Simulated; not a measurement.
# Binding across the interface in twisted 1T-ZrS2 monolayer on bilayer, 38.21° (63 atoms), part 3 of 3

How much energy holds the two parts of twisted 1T-ZrS2 monolayer on bilayer, 38.21° (63 atoms) together, how does it fall off with distance, and how much does it hang on the functional?

Kohn-Sham DFT, r2SCAN+D3(BJ), PAW (set soft_2), plane waves.

So far. Step 3 (Relaxation): The relaxation converged after 3 steps, 0.143 eV below its start, with a largest force component of 0.047 eV/Å. Step 6 (The upper part alone): The whole (-126260.876 eV) less the lower (-84173.453 eV) and the upper part (-42085.984 eV) leaves -1.439 eV.

## (7) Upper part moved by +0.3 Å

Moving the upper part rigidly maps the well in which it sits.

The input, input.yaml:

```yaml
crystal:
  lattice:
    - [9.6834, 0.0, 0.0]
    - [-4.8417, 8.38607, 0.0]
    - [0.0, 0.0, 27.09]
  atoms:
    - { symbol: Zr, position: [0.9996, 0.99975, 0.27611] }
    - { symbol: S, position: [0.19008, 0.23806, 0.32941] }
    - { symbol: S, position: [0.23775, 0.04769, 0.2225] }
    - { symbol: Zr, position: [0.14263, 0.42857, 0.27599] }
    - { symbol: S, position: [0.33288, 0.66663, 0.32932] }
    - { symbol: S, position: [0.38055, 0.47599, 0.22248] }
    [... 51 atom lines left out ...]
    - { symbol: Zr, position: [0.99995, 9.0e-05, 0.73497] }
    - { symbol: S, position: [0.76222, 0.80991, 0.78875] }
    - { symbol: S, position: [0.80881, 0.04726, 0.68188] }
    - { symbol: Zr, position: [0.14279, 0.71407, 0.73502] }
    - { symbol: S, position: [0.90536, 0.52417, 0.78886] }
    - { symbol: S, position: [0.95233, 0.76143, 0.68176] }
kpoints:
  mp_grid: { grid: [3, 3, 1] }
hamiltonian:
  xc: r2scan
  dispersion: d3bj
scf:
  occupations: { method: gaussian, width: 0.05 }
output:
  forces: true
  eigenvalues: true
```

Run with:

```console
> dft run input.yaml --threads 16 --pin off --max-ram 31232MiB --backend cpu --events-out ev --progress --plain --runs-dir out
```

Numbers of over 12 decimals in the logs are rounded to 6 here.

The program printed:

```text
[...]
Crystal: 63 atoms, lattice volume = 2199.862 Å³
Basis set: ecut = 500 eV, 55929 PW (Γ), exchange–correlation on 288×288×800 points (64 copies of the dense FFT grid, shifted against one another)
Bands: 315, of which v1, the nominal top of the filled ones, is band 252 counted from 1 (251 counted from 0)
Symmetry: 1 space group operations
[...]
k-points: 5 of 9 (time reversal used)
[...]
SCF iter   1: F=—  HF=-126260.358424 eV  |F-HF|=—  |Δ(HF+E_count)|=         —  Δρ=6.13e-3  dr2=1.86e0  dr2_τ=7.56e-1  ethr=1.77e-3  ⟨swp⟩=7.0  Hψ=6763  notcnv=0  defer=42
[...]
SCF iter   5: F=—  HF=-126260.783348 eV  |F-HF|=—  |Δ(HF+E_count)|=   1.24e-4  Δρ=8.95e-5  dr2=6.01e-4  dr2_τ=1.91e-5  ethr=7.35e-7  ⟨swp⟩=2.0  Hψ=1908  notcnv=0  defer=143
[...]
SCF iter   9: F=—  HF=-126260.783955 eV  |F-HF|=—  |Δ(HF+E_count)|=   3.77e-7  Δρ=1.40e-6  dr2=1.91e-7  dr2_τ=7.40e-9  ethr=2.43e-10  ⟨swp⟩=2.0  Hψ=2142  notcnv=0  defer=143
SCF iter  10: F=-126260.783955 eV  HF=-126260.783955 eV  |F-HF|=6.40e-9  |Δ(HF+E_count)|=   6.27e-8  Δρ=6.64e-7  dr2=2.92e-8  dr2_τ=1.17e-9  ethr=1.98e-11  ⟨swp⟩=13.0  Hψ=6404  notcnv=0
SCF 1 converged in 10 iterations: F = -126260.783955 eV  dr2 = 2.92e-8
[...]
SCF converged after 10 iterations
Free energy (F): -126260.783955 eV
[...]
Internal energy: -126260.783955 eV  (E = F + TS)
E sigma→0 (E₀):  -126260.783955 eV
Fermi energy:    2.730074 eV
[...]
Σ components = -126260.783955   (vs F -126260.783955, Δ=0.00e0)
--- Forces (eV/Å), atoms counted from 1 ---
  atom   1  Zr    -0.00091496     0.00273243    -0.02192584
  atom   2  S      0.00003179    -0.00242563     0.00222529
  atom   3  S     -0.00659463    -0.00344553     0.01533871
  atom   4  Zr    -0.00364379    -0.00251072    -0.01881993
[...]
atom  63  S     -0.01083255     0.00650705    -0.05751651
  max |Σ_I F_I| component: 4.26e-5 eV/Å
--- Band table (eV; the first three rows and the last of 5) ---
[...]
```

Run time: 64 s. Hardware: 16 threads of AMD EPYC 7R43, shared host; peak memory 19 GiB.

Upper part moved by +0.3 Å: the energy stands 0.0920 eV above that of the reference.

## (8) Upper part moved by -0.3 Å

Another point of the curve.

Input and log are left out; they have the form of those shown for this kind of step.

Wall time 63 s (16 threads of AMD EPYC 7R43, shared host); peak memory 19 GiB; 16 min of CPU time.

Upper part moved by -0.3 Å: the energy stands 0.178 eV above that of the reference.

## (9) Upper part moved by +0.8 Å

Another point of the curve.

Input and log are left out; they have the form of those shown for this kind of step.

Run time: 65 s. Hardware: 16 threads of AMD EPYC 7R43, shared host; peak memory 19 GiB.

Upper part moved by +0.8 Å: the energy stands 0.396 eV above that of the reference.

## (10) Upper part moved by +1.6 Å

Another point of the curve.

Input and log are left out; they have the form of those shown for this kind of step.

Elapsed: 62 s, on 16 threads of AMD EPYC 7R43, shared host; peak memory 19 GiB; 16 min of CPU time.

Upper part moved by +1.6 Å: the energy stands 0.789 eV above that of the reference.

## (11) Upper part moved by +3 Å

Another point of the curve.

Input and log are left out; they have the form of those shown for this kind of step.

Wall time 71 s (16 threads of AMD EPYC 7R43, shared host); peak memory 20 GiB; 18 min of CPU time.

Upper part moved by +3 Å: the energy stands 1.09 eV above that of the reference.

## (12) Whole cell, LDA

The three cells are solved again with another functional, at the same geometry, to see how much of the binding hangs on it.

This step: Kohn-Sham DFT, LDA, PAW (set soft_2), plane waves.

input.yaml, the sections that differ from step 7:

```yaml
crystal:
  lattice:
    - [9.6834, 0.0, 0.0]
    - [-4.8417, 8.38607, 0.0]
    - [0.0, 0.0, 27.09]
  atoms:
    [... the 63 atom lines of step 4 ...]
hamiltonian:
  xc: lda
output:
  forces: true
# kpoints, scf: as in step 7
```

The program printed:

```text
[...]
Crystal: 63 atoms, lattice volume = 2199.862 Å³
Basis set: ecut = 420 eV, 42859 PW (Γ)
Bands: 315, of which v1, the nominal top of the filled ones, is band 252 counted from 1 (251 counted from 0)
Symmetry: 1 space group operations
[...]
k-points: 5 of 9 (time reversal used)
[...]
SCF iter   1: F=—  HF=-122244.652774 eV  |F-HF|=—  |Δ(HF+E_count)|=         —  Δρ=5.28e-3  dr2=9.09e-1  ethr=1.77e-3  ⟨swp⟩=6.2  Hψ=6138  notcnv=0  defer=34
[...]
SCF iter   5: F=—  HF=-122244.506618 eV  |F-HF|=—  |Δ(HF+E_count)|=   2.13e-4  Δρ=8.11e-5  dr2=4.48e-4  ethr=6.85e-7  ⟨swp⟩=2.0  Hψ=1941  notcnv=0  defer=143
[...]
SCF iter   9: F=—  HF=-122244.506990 eV  |F-HF|=—  |Δ(HF+E_count)|=   1.90e-7  Δρ=2.12e-6  dr2=3.93e-7  ethr=5.28e-10  ⟨swp⟩=2.0  Hψ=1922  notcnv=0  defer=143
SCF iter  10: F=-122244.506990 eV  HF=-122244.506990 eV  |F-HF|=2.30e-8  |Δ(HF+E_count)|=   5.68e-9  Δρ=7.88e-7  dr2=4.51e-8  ethr=1.98e-11  ⟨swp⟩=4.4  Hψ=4854  notcnv=0
SCF 1 converged in 10 iterations: F = -122244.506990 eV  dr2 = 4.51e-8
[...]
SCF converged after 10 iterations
Free energy (F): -122244.506990 eV
[...]
Internal energy: -122244.506990 eV  (E = F + TS)
E sigma→0 (E₀):  -122244.506990 eV
Fermi energy:    2.589286 eV
[...]
Σ components = -122244.506990   (vs F -122244.506990, Δ=0.00e0)
--- Forces (eV/Å), atoms counted from 1 ---
  atom   1  Zr    -0.00073270     0.00227463    -0.04797450
  atom   2  S      0.00041942    -0.00185389    -0.28715002
  atom   3  S     -0.00558585    -0.00301108     0.38370531
  atom   4  Zr    -0.00257566    -0.00188881    -0.04513511
[...]
atom  63  S     -0.01836715     0.00805206     0.29156528
  max |Σ_I F_I| component: 9.17e-4 eV/Å
```

Elapsed: 40 s, on 16 threads; peak memory 13 GiB; 9.9 min of CPU time.

## (13) Lower part, LDA

A part alone at that level.

Changes to input.yaml since step 12:

```diff
@@ -6,3 +6,3 @@
   atoms:
-    [... the 63 atom lines of step 4 ...]
+    [... the 42 atom lines of step 5 ...]
 kpoints:
```

The program printed:

```text
[...]
Crystal: 42 atoms, lattice volume = 2199.862 Å³
Basis set: ecut = 420 eV, 42859 PW (Γ)
Bands: 210, of which v1, the nominal top of the filled ones, is band 168 counted from 1 (167 counted from 0)
Symmetry: 1 space group operations
[...]
k-points: 5 of 9 (time reversal used)
[...]
SCF iter   1: F=—  HF=-81496.263475 eV  |F-HF|=—  |Δ(HF+E_count)|=         —  Δρ=4.38e-3  dr2=6.59e-1  ethr=1.77e-3  ⟨swp⟩=7.2  Hψ=4535  notcnv=0  defer=7
[...]
SCF iter   5: F=—  HF=-81496.141738 eV  |F-HF|=—  |Δ(HF+E_count)|=   1.63e-3  Δρ=9.56e-5  dr2=5.24e-4  ethr=5.33e-6  ⟨swp⟩=2.0  Hψ=1231  notcnv=0  defer=90
[...]
SCF iter   9: F=—  HF=-81496.141951 eV  |F-HF|=—  |Δ(HF+E_count)|=   3.39e-7  Δρ=1.84e-6  dr2=2.55e-7  ethr=8.81e-10  ⟨swp⟩=2.0  Hψ=1278  notcnv=0  defer=90
SCF iter  10: F=-81496.141951 eV  HF=-81496.141951 eV  |F-HF|=1.49e-8  |Δ(HF+E_count)|=   1.45e-8  Δρ=7.24e-7  dr2=2.92e-8  ethr=2.98e-11  ⟨swp⟩=4.8  Hψ=3250  notcnv=0
SCF 1 converged in 10 iterations: F = -81496.141951 eV  dr2 = 2.92e-8
[...]
SCF converged after 10 iterations
Free energy (F): -81496.141951 eV
[...]
Internal energy: -81496.141951 eV  (E = F + TS)
E sigma→0 (E₀):  -81496.141951 eV
Fermi energy:    -0.292336 eV
[...]
Σ components = -81496.141951   (vs F -81496.141951, Δ=0.00e0)
--- Forces (eV/Å), atoms counted from 1 ---
  atom   1  Zr    -0.00073407     0.00227598    -0.04803332
  atom   2  S      0.00036353    -0.00178119    -0.28752610
  atom   3  S     -0.00560482    -0.00307559     0.38366667
  atom   4  Zr    -0.00278441    -0.00232924    -0.04532174
[...]
atom  42  S     -0.00512528    -0.01217793     0.28068531
  max |Σ_I F_I| component: 7.08e-3 eV/Å
```

It took 24 s on 16 threads; peak memory 8.8 GiB; 5.9 min of CPU time.

## (14) Upper part, LDA

A part alone at that level.

Changes to input.yaml since step 13:

```diff
@@ -6,3 +6,3 @@
   atoms:
-    [... the 42 atom lines of step 5 ...]
+    [... the 21 atom lines of step 6 ...]
 kpoints:
```

The program printed:

```text
[...]
Crystal: 21 atoms, lattice volume = 2199.862 Å³
Basis set: ecut = 420 eV, 42859 PW (Γ)
Bands: 105, of which v1, the nominal top of the filled ones, is band 84 counted from 1 (83 counted from 0)
Symmetry: 1 space group operations
[...]
k-points: 5 of 9 (time reversal used)
[...]
SCF iter   1: F=—  HF=-40747.769077 eV  |F-HF|=—  |Δ(HF+E_count)|=         —  Δρ=3.16e-3  dr2=3.35e-1  ethr=1.77e-3  ⟨swp⟩=7.2  Hψ=2385  notcnv=0
[...]
SCF iter  10: F=-40747.706925 eV  HF=-40747.706925 eV  |F-HF|=4.11e-9  |Δ(HF+E_count)|=   1.55e-8  Δρ=3.94e-7  dr2=7.64e-9  ethr=5.95e-11  ⟨swp⟩=4.0  Hψ=1555  notcnv=0
SCF 1 converged in 10 iterations: F = -40747.706925 eV  dr2 = 7.64e-9
[...]
SCF converged after 10 iterations
Free energy (F): -40747.706925 eV
[...]
Internal energy: -40747.706925 eV  (E = F + TS)
E sigma→0 (E₀):  -40747.706925 eV
Fermi energy:    -3.125085 eV
[...]
--- Forces (eV/Å), atoms counted from 1 ---
  atom   1  Zr    -0.00775355    -0.00526592     0.02192428
  atom   2  S      0.00124328     0.01057424    -0.37784995
  atom   3  S      0.00051605     0.00411042     0.27089647
  atom   4  Zr     0.00349842    -0.00827120     0.02538719
  atom   5  S      0.00560912     0.00045698    -0.37252080
  atom   6  S     -0.02334666    -0.03501413     0.37363914
  atom   7  Zr     0.00379213     0.00756560     0.02139237
  atom   8  S     -0.00662196    -0.01176612    -0.37251310
  atom   9  S     -0.00231524    -0.02069273     0.37097849
  atom  10  Zr    -0.00276547    -0.00049932     0.00968681
  atom  11  S      0.00529766     0.00467327    -0.37282703
  atom  12  S      0.03543664    -0.01247385     0.37504534
  atom  13  Zr     0.00853705     0.00206673     0.00801443
  atom  14  S      0.00338764     0.00504737    -0.36670388
[...]
atom  20  S     -0.00222506    -0.00367077    -0.37591831
  atom  21  S     -0.02094093     0.00610497     0.36564517
  max |Σ_I F_I| component: 1.07e-4 eV/Å
```

Run time: 13 s. Hardware: 16 threads; peak memory 4.8 GiB.

At this level the whole less its parts is -0.658 eV.

## (15) Interaction energy

Whole cell less its two parts, each frozen at the geometry of the whole and solved in the same cell with the same functional, so that energy zeros cancel. The upper part is 'layer 3' and the lower part 'layer 1 and layer 2', so the cut is under the top layer, which needn't be the twisted interface. The nearest atoms of the two parts stand 3.28 Å apart. The face is 81.21 Å².

```
   functional  interaction energy (eV)  of it, the added dispersion term (eV)  per area (meV/Å²)  per area (J/m²)  per atom of the upper part (meV)
r2SCAN+D3(BJ)                   -1.439                                 -1.275              -17.7            -0.28                             -68.5
          LDA                   -0.658                                      -               -8.1            -0.13                             -31.3
```

## (16) Energy against separation

The upper part is moved rigidly along the normal from its place in the reference.

```
shift (Å)  energy change (eV)  per area (meV/Å²)  share of the binding lost (%)  gap (eV)
     -0.3               0.178               2.20                              -                1.41
     +0.0               0.000               0.00                              -                1.45
     +0.3               0.092               1.13                              6                1.45
     +0.8               0.396               4.87                             27                1.45
     +1.6               0.789               9.72                             55                1.45
     +3.0               1.091              13.43                             76                1.45
```

## (17) Levels of whole and parts

```
      cell  gap (eV)  vacuum level at the upper face, over the highest filled level, or over E_F where no gap is given (eV)  moment (μB)
     whole                1.45                                                                                                   6.75      no spin
lower part                1.45                                                                                                   6.74      no spin
upper part                1.59                                                                                                   6.76      no spin
```

## (18) Outcome

The parts bind with 17.7 meV/Å² (1.44 eV for the cell) at the level r2SCAN+D3(BJ), the size of van der Waals binding between sheets. The added dispersion term contributes -1.275 eV, the functional itself -0.164 eV. At this one geometry the functionals range from -17.7 (r2SCAN+D3(BJ)) to -8.1 meV/Å² (LDA). The curvature over ±0.3 Å is 0.59×10²⁰ N/m³, and the energy rises faster on the near side. At +3.0 Å, 76 % of the binding is lost; the shift also narrows the vacuum to the periodic image. On the run's k-points the gap of the whole, 1.45 eV, lies 8.0e-4 eV over the smaller of the parts'.

Caveats: The functionals run at their own default cutoffs. The parts are frozen, so the energy of their deformation isn't counted. No correction is made for dipoles across the vacuum, and the parts also feel their periodic images through it.

The DFT runs together took 15 min of wall time.

[Logs are printed without paths, hosts, clocks, repeated set-up lines and the standing remarks that a program may print on its own settings, such as how far it seeks lower states.]

[Hosts, paths, dates, database ids (printed as entryN), source tags and the programs' standing remarks are cut or masked in the printed files.]
